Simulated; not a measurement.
# Random alloy of the zinc-blende GaAs-InAs line, x = 0.125 (64 atoms): relaxation and levels of theory

Which bonds does the relaxation leave, and how do the Kohn-Sham gap, forces and pressure change with k-mesh and functional?

Calculated with an electronic-structure code: Kohn-Sham DFT, PBE, PAW (set soft_2), plane waves; cutoff 420 eV, Γ point, fermi-dirac smearing of 0.025 eV.

**The cell**

The cell holds 64 atoms: 28 Ga, 32 As and 4 In. Cell: a = 11.610 Å, b = 11.610 Å, c = 11.610 Å, α = 90.0°, β = 90.0°, γ = 90.0°. It derives from GaAs (zinc-blende GaAs-InAs) and InAs, repeated 2×2×2. Zinc-blende GaAs-InAs: 64 atoms, 4 of 32 Ga sites given to In at random, cell and internal coordinates interpolated linearly between the end members (Vegard's rule); not relaxed, displaced by a Gaussian of 0.02 Å. Lattice constants are starting values near those of PBE.

Cell and atoms were relaxed with PBE. The walk converged after 6 steps by the program's count, with a largest force component of 0.00957 eV/Å; it began at an r.m.s. force component of 0.43 eV/Å. The edges went from 11.610, 11.610, 11.610 to 11.675, 11.730, 11.662 Å, and the volume from 24.452 to 24.951 Å³ an atom (+2.0 %).

The input of the reference single point:

```yaml
crystal:
  lattice:
    - [11.67435, -0.04096, 0.07605]
    - [-0.04096, 11.72959, 0.04639]
    - [0.07605, 0.04639, 11.6621]
  atoms:
    - { symbol: Ga, position: [0.00038, 0.99818, 0.99705] }
    - { symbol: As, position: [0.13107, 0.11514, 0.1193] }
    - { symbol: In, position: [0.00378, 0.24913, 0.24937] }
    - { symbol: As, position: [0.12981, 0.38128, 0.38154] }
    [... 58 atom lines left out ...]
    - { symbol: Ga, position: [0.75094, 0.75192, 0.50149] }
    - { symbol: As, position: [0.87574, 0.87233, 0.62731] }
kpoints:
  mp_grid: { grid: [1, 1, 1] }
hamiltonian:
  xc: pbe
scf:
  occupations: { method: fermi_dirac, width: 0.025 }
output:
  forces: true
  stress: true
  populations: true
  dos:
    method: { smearing: { sigma: 0.08 } }
    de: 0.05
    projected: { site_lists: { As: [As], Ga: [Ga], In: [In] } }
  eigenvalues: true
  write_density: true
  write_potential: true
  volumetric_format: npy
```

**Bonds after relaxation**

Bonds by pair of elements; cutoffs follow the first minimum of g(r), held within bounds set by covalent radii, and pairs that aren't listed don't count as bonded:

```
pair A-B  cutoff (Å)  bonds  mean length (Å)  spread (Å)  shortest (Å)  B about A  A about B
   As-Ga        2.93    112             2.52       0.012          2.48        3.5          4
   As-In        3.08     16             2.65       0.008          2.63        0.5          4
```

How many atoms have how many bonded neighbours:

| element | mean | 4 |
| --- | --- | --- |
| As | 4 | 32 |
| Ga | 4 | 28 |
| In | 4 | 4 |

**Levels of theory**

Single points at the relaxed geometry:

| functional | k-mesh | Kohn-Sham gap (eV) | pressure (GPa) | r.m.s. force component (eV/Å) | SCF cycles | time |
| --- | --- | --- | --- | --- | --- | --- |
| PBE | 1×1×1 | 0.154 | 0.00 | 0.004 | 8 | 30 s |
| PBE | 2×2×2 | 0.187 | -1.16 | 0.088 | 9 | 6 min |
| HSE06 | 1×1×1 | 0.534 | -3.40 | 0.119 | 40 | 13 min |
| r2SCAN | 1×1×1 | 0.134 | -3.65 | 0.102 | 9 | 68 s |
| PBEsol | 1×1×1 | 0.152 | -2.66 | 0.007 | 8 | 30 s |

The gap is that between the highest filled and lowest empty Kohn-Sham level on the run's k-points. Cutoffs: 420 eV for PBE, HSE06 and PBEsol; 500 eV for r2SCAN. Times come from shared hosts and are rough.

**Findings**

The Kohn-Sham gap is 0.15 eV with PBE on the 1×1×1 mesh and 0.19 eV on 2×2×2. On the 1×1×1 mesh HSE06 changes the gap by +0.38 eV against PBE. Carrying that shift over to the 2×2×2 mesh gives 0.19 + 0.38 = 0.57 eV, an estimate that takes the shift to be alike at all k-points. On the reference's mesh the gap changes with r2SCAN by -0.02 eV and PBEsol by under 0.01 eV. Against the reference the pressure changes with HSE06 by -3.4 GPa, r2SCAN by -3.7 GPa and PBEsol by -2.7 GPa; a negative change means a smaller volume than PBE would take. The denser mesh moves the energy by -83.8 meV/atom and the pressure by -1.16 GPa, so the reference mesh, on which the relaxation ran, isn't converged. On it the r.m.s. force component is 0.088 eV/Å against 0.004, so the geometry is at rest on the reference mesh alone.

Limits: All single points share the geometry relaxed with PBE. One random arrangement of the atoms on their sites. In some runs the program notes that it cut back its work space to fit the memory limit, the gap was narrow in the semilocal warm-up, the exchange threshold is loose for the stress and the SCF threshold is loose for the stress. Spin–orbit coupling is left out; it splits the top valence bands of compounds with Ge, As, Se, Sb or Te and narrows their gaps.

Wall times in the study that this comes from, which may hold more runs than are used here (InGa7As8, 64 atoms), all on 4 threads of Arm Neoverse V2, shared host:

| run | level | k-mesh | cutoff | wall time |
| --- | --- | --- | --- | --- |
| SCF | PBE | 1×1×1 | 420 eV | 23 s |
| cell relaxation | PBE | 1×1×1 | 420 eV | 2.3 min |
| SCF and DOS | PBE | 1×1×1 | 420 eV | 30 s |
| SCF and DOS | PBE | 2×2×2 | 420 eV | 6 min |
| SCF and DOS | HSE06 | 1×1×1 | 420 eV | 13 min |
| SCF and DOS | r2SCAN | 1×1×1 | 500 eV | 68 s |
| SCF and DOS | PBEsol | 1×1×1 | 420 eV | 30 s |

[Logs are printed without paths, hosts, clocks, repeated set-up lines and the standing remarks that a program may print on its own settings, such as how far it seeks lower states.]

[Hosts, paths, dates, database ids (printed as entryN), source tags and the programs' standing remarks are cut or masked in the printed files.]
